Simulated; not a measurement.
# Simulated STM of Fe monolayer on Mo(110), started ferromagnetic

Aim: Tersoff-Hamann images and vacuum spectra of Fe monolayer on Mo(110), started ferromagnetic.

Method: plane-wave DFT, PBE, built-in PAW, in the first sound run; inputs show where later runs differ.

### 1. The starting structure

The cell holds 10 atoms: 8 Mo and 2 Fe. Its edges and angles: a = 4.455 Å, b = 3.150 Å, c = 25.719 Å, α = 90.0°, β = 90.0°, γ = 90.0°. Vacuum lies along c.

### 2. Relaxing the slab

The structure is relaxed first, because levels and dipoles at a surface follow the positions of the outer atoms.

The input, input.yaml:

```yaml
crystal:
  lattice:
    - [4.4547727215, 0.0, 0.0]
    - [0.0, 3.15, 0.0]
    - [0.0, 0.0, 25.718626612]
  atoms:
    - { symbol: Mo, position: [0.0, 0.0, 0.330499763] }
    - { symbol: Mo, position: [0.5, 0.5, 0.330499763] }
    - { symbol: Mo, position: [0.0, 0.5, 0.4171057235] }
    - { symbol: Mo, position: [0.5, 0.0, 0.4171057235] }
    - { symbol: Mo, position: [0.0, 0.0, 0.503711684] }
    - { symbol: Mo, position: [0.5, 0.5, 0.503711684] }
    - { symbol: Mo, position: [0.0, 0.5, 0.5903176445] }
    - { symbol: Mo, position: [0.5, 0.0, 0.5903176445] }
    - { symbol: Fe, position: [0.0, 0.0, 0.669500237], spin: 3.0 }
    - { symbol: Fe, position: [0.5, 0.5, 0.669500237], spin: 3.0 }
magnetization:
  spin_polarized: true
kpoints:
  mp_grid: { grid: [6, 9, 1] }
hamiltonian:
  xc: pbe
scf:
  occupations: { method: fermi_dirac, width: 0.1 }
  convergence: { dr2_threshold: 1.0e-08 }
efield:
  axis: 3
  dipole_correction: true
  ramp_position: 0.97
  ramp_width: 0.06
relax:
  f_tol: 0.015
  max_steps: 90
  constraints: [{ sites: [0, 1, 2, 3] }]
output:
  write_potential: true
  write_density: true
  volumetric_format: npy
```

The run is started by

```console
$ dft run input.yaml --threads 4 --pin off --max-ram 6144MiB --backend cpu --events-out ev --progress --plain --runs-dir out
```

Numbers of over 12 decimals in the logs are rounded to 6 here.

Output:

```text
Engine: dft, x86_64-unknown-linux-gnu
Pseudopotentials: kind: paw
Pseudopotential: Mo, paw, valence charge 14, recommended cutoff 420 eV (normal), Mo.paw
Pseudopotential: Fe, paw, valence charge 16, recommended cutoff 420 eV (normal), Fe.paw
Functional definition: PBE
  parameter kappa = 0.804
  parameter beta = 0.066725
  exchange = pbe_x(kappa = kappa, mu = beta*pi^2/3)
  correlation = pbe_c(beta = beta)
Crystal: 10 atoms, lattice volume = 360.898 Å³
Basis set: ecut = 420 eV, 7065 PW (Γ), exchange–correlation on 60×48×360 points (8 copies of the dense FFT grid, shifted against one another)
Bands: 90, of which v1, the nominal top of the filled ones, is band 72 counted from 1 (71 counted from 0)
Symmetry: 8 space group operations
k-points: 20 of 54
Non-local potential: Mo, projectors of the file, l = 0: 3, l = 1: 2, l = 2: 2, l = 3: 1
Non-local potential: Fe, projectors of the file, l = 0: 3, l = 1: 2, l = 2: 3, l = 3: 1
PAW form: soft (Blöchl's): semilocal exchange-correlation on the pseudo side does not see the compensation charge
PAW one-centre angular grid: Mo, 590 points (default); XC on 64 Gauss nodes
PAW one-centre angular grid: Fe, 590 points (default); XC on 64 Gauss nodes
Initial density: superposition of atomic densities (neutral atoms: chi_scale 0, normalization atom)
Starting moments: Σ|m| = 6 μB on 2 of 10 sites
Initial wavefunctions: pseudopotential atomic-orbital guess
Functional: x = pbe(κ = 0.804, μ = 0.219515), c = pbe(β = 0.066725)
SCF iter   1: F=—  HF=-48609.404432 eV  |F-HF|=—  |Δ(HF+E_count)|=         —  Δρ=3.35e-2 (↑3.28e-2 ↓3.35e-2)  dr2=5.48e1  dr2_m=1.60e-1  M=5.717 μB ∫|m|=6.184 μB  β_m=1.00  ethr=3.10e-3  p=-0.000 e·Å  D=-1.11e-7 V/Å  ΔV_dip=0.00 eV  dr2_dipole=1.20e1  V_vac-E_F(+/−)=6.37/6.37 eV  ⟨swp⟩=8.3  Hψ=15572  notcnv=0
Mixer restart at iter 1: flushing history
efield: sawtooth ramp at fractional position 0.9700 (set: `efield.ramp_position`, or a place that a band, a saddle search or an elastic batch's reference lends), width 0.0600; the density the first Hamiltonian is built on has a dipole p = -0.000 e·Å; the dipole correction subtracts the counter field D = -1.11e-7 V/Å, which shifts the + side's vacuum level by +0.00 eV against the − side's; the planar-averaged density in the ramp window peaks in size at 1.1e-5 e/Å³
preconditioner: auto → LDOS  [metal: Δε(μ)=0.009 eV  Ē_g=4.460 eV  σ=0.100 eV  W_gap=0.02  n_scr=70 (ndim 8)  ℏωp=15.6 eV  f_vac=0.512  D(μ)=8.99/eV (n_scr^D=52)]
spin=Collinear: LDOS preconditioning applied to the charge; magnetization (m = ρ↑ − ρ↓) channel mixes plain (no charge-response kernel on spin).
SCF iter   2: F=—  HF=-48605.246926 eV  |F-HF|=—  |Δ(HF+E_count)|=    4.16e0  Δρ=1.90e-2 (↑1.87e-2 ↓1.90e-2)  dr2=1.52e1  dr2_m=4.23e-3  M=5.506 μB ∫|m|=6.254 μB  β_m=0.46  ethr=3.10e-3  p=-0.004 e·Å  D=-2.12e-3 V/Å  ΔV_dip=0.05 eV  dr2_dipole=2.56e0  V_vac-E_F(+/−)=5.76/5.71 eV  ⟨swp⟩=3.2  Hψ=8151  notcnv=0
density mixer auto → msr1: a metal under ldos (density of states about μ 1.90 of a free-electron gas's, 70 screened modes)
SCF iter   3: F=—  HF=-48604.092677 eV  |F-HF|=—  |Δ(HF+E_count)|=    1.15e0  Δρ=8.13e-3 (↑8.13e-3 ↓5.83e-3)  dr2=8.13e-1  dr2_m=5.81e-2  M=5.216 μB ∫|m|=6.327 μB  β_m=0.65  ethr=3.10e-3  p=0.008 e·Å  D=3.82e-3 V/Å  ΔV_dip=-0.10 eV  dr2_dipole=3.97e-1  V_vac-E_F(+/−)=4.84/4.94 eV  ⟨swp⟩=4.5  Hψ=8026  notcnv=0
SCF iter   4: F=—  HF=-48604.205818 eV  |F-HF|=—  |Δ(HF+E_count)|=   1.13e-1  Δρ=3.55e-3 (↑3.55e-3 ↓2.58e-3)  dr2=9.51e-2  dr2_m=1.48e-2  M=5.140 μB ∫|m|=6.221 μB  β_m=0.75  ethr=5.64e-4  p=0.024 e·Å  D=1.22e-2 V/Å  ΔV_dip=-0.31 eV  dr2_dipole=1.71e-2  V_vac-E_F(+/−)=4.56/4.87 eV  ⟨swp⟩=2.1  Hψ=5033  notcnv=0
SCF iter   5: F=—  HF=-48604.235661 eV  |F-HF|=—  |Δ(HF+E_count)|=         —  Δρ=2.75e-3 (↑1.83e-3 ↓2.75e-3)  dr2=3.05e-2  dr2_m=1.66e-2  M=4.967 μB ∫|m|=6.034 μB  β_m=0.75  ethr=6.60e-5  p=0.034 e·Å  D=1.73e-2 V/Å  ΔV_dip=-0.44 eV  dr2_dipole=1.50e-2  V_vac-E_F(+/−)=4.35/4.80 eV  ⟨swp⟩=2.0  Hψ=4933  notcnv=0
SCF iter   6: F=—  HF=-48604.235707 eV  |F-HF|=—  |Δ(HF+E_count)|=   4.58e-5  Δρ=9.29e-4 (↑8.84e-4 ↓9.29e-4)  dr2=1.19e-2  dr2_m=2.25e-3  M=4.950 μB ∫|m|=6.013 μB  β_m=0.86  ethr=2.12e-5  p=0.033 e·Å  D=1.68e-2 V/Å  ΔV_dip=-0.43 eV  dr2_dipole=3.80e-3  V_vac-E_F(+/−)=4.30/4.73 eV  ⟨swp⟩=2.0  Hψ=4900  notcnv=0
SCF iter   7: F=—  HF=-48604.236179 eV  |F-HF|=—  |Δ(HF+E_count)|=   4.72e-4  Δρ=5.46e-4 (↑4.59e-4 ↓5.46e-4)  dr2=7.62e-3  dr2_m=2.46e-5  M=4.947 μB ∫|m|=6.007 μB  β_m=0.67  ethr=8.25e-6  p=0.033 e·Å  D=1.68e-2 V/Å  ΔV_dip=-0.43 eV  dr2_dipole=1.68e-4  V_vac-E_F(+/−)=4.29/4.72 eV  ⟨swp⟩=3.1  Hψ=6747  notcnv=0
SCF iter   8: F=—  HF=-48604.234557 eV  |F-HF|=—  |Δ(HF+E_count)|=   1.62e-3  Δρ=1.01e-4 (↑1.01e-4 ↓5.47e-5)  dr2=1.64e-4  dr2_m=4.78e-6  M=4.944 μB ∫|m|=6.005 μB  β_m=0.59  ethr=5.29e-6  p=0.033 e·Å  D=1.66e-2 V/Å  ΔV_dip=-0.43 eV  dr2_dipole=2.74e-5  V_vac-E_F(+/−)=4.28/4.70 eV  ⟨swp⟩=2.4  Hψ=5653  notcnv=0
SCF iter   9: F=—  HF=-48604.234532 eV  |F-HF|=—  |Δ(HF+E_count)|=   2.50e-5  Δρ=4.85e-5 (↑2.97e-5 ↓4.85e-5)  dr2=4.91e-5  dr2_m=1.05e-6  M=4.944 μB ∫|m|=6.003 μB  β_m=0.69  ethr=1.14e-7  p=0.033 e·Å  D=1.64e-2 V/Å  ΔV_dip=-0.42 eV  dr2_dipole=1.32e-5  V_vac-E_F(+/−)=4.28/4.70 eV  ⟨swp⟩=2.7  Hψ=6039  notcnv=0
SCF iter  10: F=—  HF=-48604.234537 eV  |F-HF|=—  |Δ(HF+E_count)|=   4.91e-6  Δρ=2.83e-5 (↑2.83e-5 ↓2.24e-5)  dr2=9.23e-6  dr2_m=1.63e-7  M=4.944 μB ∫|m|=6.003 μB  β_m=0.64  ethr=3.41e-8  p=0.033 e·Å  D=1.63e-2 V/Å  ΔV_dip=-0.42 eV  dr2_dipole=2.32e-7  V_vac-E_F(+/−)=4.27/4.69 eV  ⟨swp⟩=2.2  Hψ=4822  notcnv=0
SCF iter  11: F=—  HF=-48604.234538 eV  |F-HF|=—  |Δ(HF+E_count)|=   5.20e-7  Δρ=8.99e-6 (↑6.36e-6 ↓8.99e-6)  dr2=3.92e-6  dr2_m=1.00e-7  M=4.945 μB ∫|m|=6.003 μB  β_m=0.63  ethr=6.41e-9  p=0.032 e·Å  D=1.63e-2 V/Å  ΔV_dip=-0.42 eV  dr2_dipole=1.28e-6  V_vac-E_F(+/−)=4.27/4.69 eV  ⟨swp⟩=2.6  Hψ=5830  notcnv=0
SCF iter  12: F=—  HF=-48604.234538 eV  |F-HF|=—  |Δ(HF+E_count)|=   5.98e-8  Δρ=3.27e-6 (↑3.27e-6 ↓2.64e-6)  dr2=1.78e-7  dr2_m=7.49e-9  M=4.945 μB ∫|m|=6.003 μB  β_m=0.80  ethr=2.73e-9  p=0.032 e·Å  D=1.62e-2 V/Å  ΔV_dip=-0.42 eV  dr2_dipole=5.82e-8  V_vac-E_F(+/−)=4.27/4.69 eV  ⟨swp⟩=2.0  Hψ=4508  notcnv=0
SCF iter  13: F=—  HF=-48604.234538 eV  |F-HF|=—  |Δ(HF+E_count)|=   1.98e-7  Δρ=2.08e-6 (↑2.08e-6 ↓1.04e-6)  dr2=1.84e-8  dr2_m=5.13e-9  M=4.945 μB ∫|m|=6.003 μB  β_m=0.90  ethr=1.24e-10  p=0.032 e·Å  D=1.62e-2 V/Å  ΔV_dip=-0.42 eV  dr2_dipole=1.69e-9  V_vac-E_F(+/−)=4.27/4.69 eV  ⟨swp⟩=3.0  Hψ=6471  notcnv=0
[...]
SCF iter   4: F=—  HF=-48604.275316 eV  |F-HF|=—  |Δ(HF+E_count)|=   5.65e-5  Δρ=7.27e-5 (↑7.27e-5 ↓3.01e-5)  dr2=4.51e-5  dr2_m=5.15e-6  M=4.711 μB ∫|m|=5.770 μB  β_m=0.73  ethr=1.43e-7  p=0.034 e·Å  D=1.72e-2 V/Å  ΔV_dip=-0.44 eV  dr2_dipole=3.71e-6  V_vac-E_F(+/−)=4.23/4.67 eV  ⟨swp⟩=1.9  Hψ=4550  notcnv=0
SCF iter   5: F=—  HF=-48604.275323 eV  |F-HF|=—  |Δ(HF+E_count)|=   7.80e-6  Δρ=2.74e-5 (↑2.74e-5 ↓1.23e-5)  dr2=1.64e-5  dr2_m=2.79e-7  M=4.711 μB ∫|m|=5.770 μB  β_m=0.62  ethr=3.13e-8  p=0.034 e·Å  D=1.72e-2 V/Å  ΔV_dip=-0.44 eV  dr2_dipole=8.14e-6  V_vac-E_F(+/−)=4.23/4.67 eV  ⟨swp⟩=2.5  Hψ=5713  notcnv=0
SCF iter   6: F=—  HF=-48604.275321 eV  |F-HF|=—  |Δ(HF+E_count)|=   1.87e-6  Δρ=1.54e-5 (↑1.54e-5 ↓5.50e-6)  dr2=7.97e-7  dr2_m=2.05e-7  M=4.711 μB ∫|m|=5.771 μB  β_m=0.68  ethr=1.14e-8  p=0.034 e·Å  D=1.72e-2 V/Å  ΔV_dip=-0.44 eV  dr2_dipole=2.74e-9  V_vac-E_F(+/−)=4.23/4.67 eV  ⟨swp⟩=2.8  Hψ=5679  notcnv=0
SCF iter   7: F=—  HF=-48604.275322 eV  |F-HF|=—  |Δ(HF+E_count)|=   9.11e-7  Δρ=5.99e-6 (↑5.99e-6 ↓2.54e-6)  dr2=1.70e-7  dr2_m=3.49e-8  M=4.711 μB ∫|m|=5.771 μB  β_m=0.57  ethr=5.54e-10  p=0.034 e·Å  D=1.72e-2 V/Å  ΔV_dip=-0.44 eV  dr2_dipole=4.54e-8  V_vac-E_F(+/−)=4.23/4.67 eV  ⟨swp⟩=3.0  Hψ=7780  notcnv=0
SCF iter   8: F=—  HF=-48604.275322 eV  |F-HF|=—  |Δ(HF+E_count)|=   2.91e-8  Δρ=3.30e-6 (↑3.30e-6 ↓1.75e-6)  dr2=1.13e-7  dr2_m=1.27e-8  M=4.711 μB ∫|m|=5.771 μB  β_m=0.56  ethr=1.18e-10  p=0.034 e·Å  D=1.72e-2 V/Å  ΔV_dip=-0.44 eV  dr2_dipole=4.96e-8  V_vac-E_F(+/−)=4.23/4.67 eV  ⟨swp⟩=2.2  Hψ=5090  notcnv=0
SCF iter   9: F=—  HF=-48604.275322 eV  |F-HF|=—  |Δ(HF+E_count)|=   5.53e-8  Δρ=5.51e-7 (↑4.78e-7 ↓5.51e-7)  dr2=3.27e-9  dr2_m=4.78e-10  M=4.711 μB ∫|m|=5.771 μB  β_m=0.55  ethr=7.82e-11  p=0.034 e·Å  D=1.72e-2 V/Å  ΔV_dip=-0.44 eV  dr2_dipole=8.02e-10  V_vac-E_F(+/−)=4.23/4.67 eV  ⟨swp⟩=2.2  Hψ=5396  notcnv=0
SCF iter  10: F=—  HF=-48604.275322 eV  |F-HF|=—  |Δ(HF+E_count)|=   2.27e-9  Δρ=4.20e-7 (↑4.20e-7 ↓2.33e-7)  dr2=7.51e-10  dr2_m=2.29e-10  M=4.711 μB ∫|m|=5.771 μB  β_m=0.51  ethr=2.27e-12  p=0.034 e·Å  D=1.72e-2 V/Å  ΔV_dip=-0.44 eV  dr2_dipole=5.04e-11  V_vac-E_F(+/−)=4.23/4.67 eV  ⟨swp⟩=3.2  Hψ=7991  notcnv=0
SCF iter  11: F=—  HF=-48604.275322 eV  |F-HF|=—  |Δ(HF+E_count)|=   3.40e-9  Δρ=1.09e-6 (↑1.98e-7 ↓1.09e-6)  dr2=3.82e-8  dr2_m=8.50e-10  M=4.711 μB ∫|m|=5.771 μB  β_m=0.47  ethr=1.00e-12  p=0.034 e·Å  D=1.72e-2 V/Å  ΔV_dip=-0.44 eV  dr2_dipole=1.84e-8  V_vac-E_F(+/−)=4.23/4.67 eV  ⟨swp⟩=2.7  Hψ=5916  notcnv=0
SCF iter  12: F=-48604.275322 eV  HF=-48604.275322 eV  |F-HF|=1.27e-9  |Δ(HF+E_count)|=  6.62e-10  Δρ=1.59e-7 (↑4.98e-8 ↓1.59e-7)  dr2=8.07e-10  dr2_m=2.78e-11  M=4.711 μB ∫|m|=5.771 μB  ethr=1.00e-12  p=0.034 e·Å  D=1.72e-2 V/Å  ΔV_dip=-0.44 eV  dr2_dipole=4.14e-10  V_vac-E_F(+/−)=4.23/4.67 eV  ⟨swp⟩=5.7  Hψ=19053  notcnv=0
SCF 4 converged in 12 iterations: F = -48604.275322 eV  dr2 = 8.07e-10
relax step   4: F+E_penalty+E_count = -48604.27532243 eV  Δ(F+E_penalty+E_count) = -1.929e-4 eV  max|allowed force component| = 3.320e-3 eV/Å  Δτ_max = 0.0098 Å  (12 SCF iters, accepted)
NSCF: frozen V_eff on 20 k-points
the band table was solved once a step of the walk had ended and its energy, with any forces and stress, was formed, with the checks that follow a solve (14927 applications of the Hamiltonian). They found nothing against the state; the energy, forces and stress were not computed again (output.eigenvalues in the input reference)
WARN: The output density's exchange-correlation potential varies sharply where the density is thin. Do not read a vacuum level from v_tot or v_xc, or from such a field of the output density. On a cell that repeats whose density bears no net charge and no dipole along the vacuum's axis use v_es (v_loc + v_h of the components); under efield.dipole_correction with no amplitude use v_es + v_field, which holds any externa [...]
SCF converged after 12 iterations
Magnetization: 4.7109 μB (74.3554 up, 69.6446 down)
Absolute magnetization: 5.7772 μB (∫|ρ↑−ρ↓|, with the PAW one-centre terms)
Spin contamination: 0.7561 ħ² per cell (⟨S²⟩ above its minimum at these occupations)
Per-site moments (μB) at R_I (Å): [(-0.011036, 1.125292), (-0.011036, 1.125292), (-0.00269834, 1.125292), (-0.00269834, 1.125292), (-0.00930237, 1.125292), (-0.00930237, 1.125292), (-0.106741, 1.032042), (-0.106741, 1.032042), (2.504864, 1.032042), (2.504864, 1.032042)]
Free energy (F): -48604.275322 eV
Harris-Foulkes:  -48604.275322 eV  (|F-HF|=1.27e-9)
Internal energy: -48603.966115 eV  (E = F + TS)
E sigma→0 (E₀):  -48604.120719 eV
Entropy (-TS):   -0.309208 eV (-30.921 meV/atom)
Fermi energy:    5.956574 eV
Dipole field:    D = 0.017269 V/Å  (p = 0.034441 e·Å, saw-weighted, corrected)
Work function:   Φ+ = 4.2304 eV   Φ− = 4.6745 eV
Levels:          The Fermi level and band energies are counted from a zero that moves with the ramp; work functions are not
--- Per-component energies (eV) ---
  E_band       = -2949.497445
  E_kinetic    = 4214.169552
  E_local      = -202127.683104  (includes V_loc(G=0)·N_el)
  E_nonlocal   = 1589.631577
  E_hartree    = 98628.559439
  E_xc         = -1694.732098
  E_vxc        = -2123.412381  (∫ρ·V_xc dr)
  E_paw        = -28348.259539  (= ΣΔE_a)
  E_vpaw       = -1758.894641  (= ΣTr[D̂ρ^β])
  E_aug_tail   = 0.002093  (compensation charges beyond the density's cutoff)
  E_efield     = 0.000297  (sawtooth field / dipole correction)
  E_vefield    = -0.427368  (∫n·V_field dr)
  E_ewald      = 79134.345667
  E_smearing   = -0.309208  (= −TS)
  E_closure    = -0.000000  (closes the sum)
  Σ components = -48604.275322   (vs F -48604.275322, Δ=0.00e0)
--- Forces (eV/Å), atoms counted from 1 ---
  atom   1  Mo     0.00000000     0.00000000     0.54726731
  atom   2  Mo     0.00000000     0.00000000     0.54726731
  atom   3  Mo     0.00000000    -0.00000000    -0.54579677
  atom   4  Mo    -0.00000000    -0.00000000    -0.54579677
  atom   5  Mo     0.00000000     0.00000000     0.00291944
  atom   6  Mo     0.00000000     0.00000000     0.00291944
  atom   7  Mo    -0.00000000    -0.00000000    -0.00331952
  atom   8  Mo    -0.00000000    -0.00000000    -0.00331952
  atom   9  Fe     0.00000000    -0.00000000    -0.00107626
  atom  10  Fe    -0.00000000    -0.00000000    -0.00107626
  max |Σ_I F_I| component: 1.16e-5 eV/Å
--- Band table (eV; the first three rows and the last of 40) ---
  k-point 0 ↑: bands = [... 68 lower, 5.0078, 5.1841, 5.2557, 5.2910, 6.0935, 6.4095, 6.5795, 6.6622, ... 14 higher]
  k-point 1 ↑: bands = [... 68 lower, 4.7319, 4.9765, 5.0773, 5.4731, 6.0285, 6.2161, 6.2385, 6.6018, ... 14 higher]
  k-point 2 ↑: bands = [... 68 lower, 4.5949, 4.6022, 5.0766, 5.2223, 5.3405, 5.9542, 6.2909, 6.5680, ... 14 higher]
  k-point 19 ↓: bands = [... 68 lower, 6.8799, 6.8799, 7.0988, 7.0988, 7.2303, 7.2303, 7.3929, 7.3929, ... 14 higher]
--- Relaxed structure (4 steps of the walk, 4 accepted, 0 SCFs on fresh bases) ---
  F+E_penalty+E_count = -48604.27532243 eV   max|allowed force component| = 3.320e-3 eV/Å
  atoms:
    - { symbol: Mo, position: [0.0, 0.0, 0.330499763] }
    - { symbol: Mo, position: [0.5, 0.500000, 0.330499763] }
    - { symbol: Mo, position: [0.0, 0.500000, 0.4171057235] }
    - { symbol: Mo, position: [0.5, 0.0, 0.4171057235] }
    - { symbol: Mo, position: [0, 2.3789982607628794e-19, 0.504237] }
    - { symbol: Mo, position: [0.5, 0.500000, 0.504237] }
    - { symbol: Mo, position: [0, 0.500000, 0.591555] }
    - { symbol: Mo, position: [0.5, 5.607104998136434e-19, 0.591555] }
    - { symbol: Fe, position: [0.0, -1.0694990524266212e-18, 0.667141] }
    - { symbol: Fe, position: [0.5, 0.500000, 0.667141] }
```

Wall time 1.9 min (4 threads of Intel Xeon Platinum 8488C (Sapphire Rapids), shared host); peak memory 1.6 GiB; 7.4 min of CPU time.

The steps of the relaxation:

```
step  energy less that of the first step (eV)  largest force component (eV/Å)
   1                                   0.0000                          0.4434
   2                                  -0.0345                          0.1344
   3                                  -0.0406                          0.0174
   4                                  -0.0408                          0.0033
```

Forces are held to the 8 operations that the run works with; a distortion that breaks them can't arise in this run.

The atoms that moved most (Å):

```
atom     dx     dy      dz  length
Fe10  0.000  0.000  -0.061   0.061
 Fe9  0.000  0.000  -0.061   0.061
 Mo7  0.000  0.000   0.032   0.032
 Mo8  0.000  0.000   0.032   0.032
 Mo5  0.000  0.000   0.013   0.013
 Mo6  0.000  0.000   0.013   0.013
```

The relaxed structure:

```cif
data_structure
_symmetry_space_group_name_H-M 'P 1'
_symmetry_Int_Tables_number 1
_cell_length_a 4.4548
_cell_length_b 3.1500
_cell_length_c 25.7186
_cell_angle_alpha 90.000
_cell_angle_beta 90.000
_cell_angle_gamma 90.000
_cell_volume 360.90
loop_
_atom_site_label
_atom_site_type_symbol
_atom_site_fract_x
_atom_site_fract_y
_atom_site_fract_z
_atom_site_occupancy
Mo1 Mo 0.00000 0.00000 0.33050 1
Mo2 Mo 0.50000 0.50000 0.33050 1
Mo3 Mo 0.00000 0.50000 0.41711 1
Mo4 Mo 0.50000 0.00000 0.41711 1
Mo5 Mo 0.00000 0.00000 0.50424 1
Mo6 Mo 0.50000 0.50000 0.50424 1
Mo7 Mo 0.00000 0.50000 0.59155 1
Mo8 Mo 0.50000 0.00000 0.59155 1
Fe9 Fe 0.00000 0.00000 0.66714 1
Fe10 Fe 0.50000 0.50000 0.66714 1
```

Numbers from this step:

```
energy at zero smearing        : -48604.1207 eV
total moment                   : 4.711 μB
work function, upper face      : 4.230 eV
work function, lower face      : 4.675 eV
dipole along the normal        : 0.03444 e·Å
step between the vacuum levels : -0.4441 eV
```

Site moment by atom:

```
atom  site moment (μB)
 Mo1             -0.01
 Mo2             -0.01
 Mo3              0.00
 Mo4              0.00
 Mo5             -0.01
 Mo6             -0.01
 Mo7             -0.11
 Mo8             -0.11
 Fe9              2.50
Fe10              2.50
```

The relaxation took 4 steps and lowered the energy by 0.041 eV; the largest force on the free atoms ends at 0.0033 eV/Å.

The work function of the upper face is 4.23 eV.

[end of part 1 of 3]

[Logs are printed without paths, hosts, clocks, repeated set-up lines and the standing remarks that a program may print on its own settings, such as how far it seeks lower states.]

[Hosts, paths, dates, database ids (printed as entryN), source tags and the programs' standing remarks are cut or masked in the printed files.]
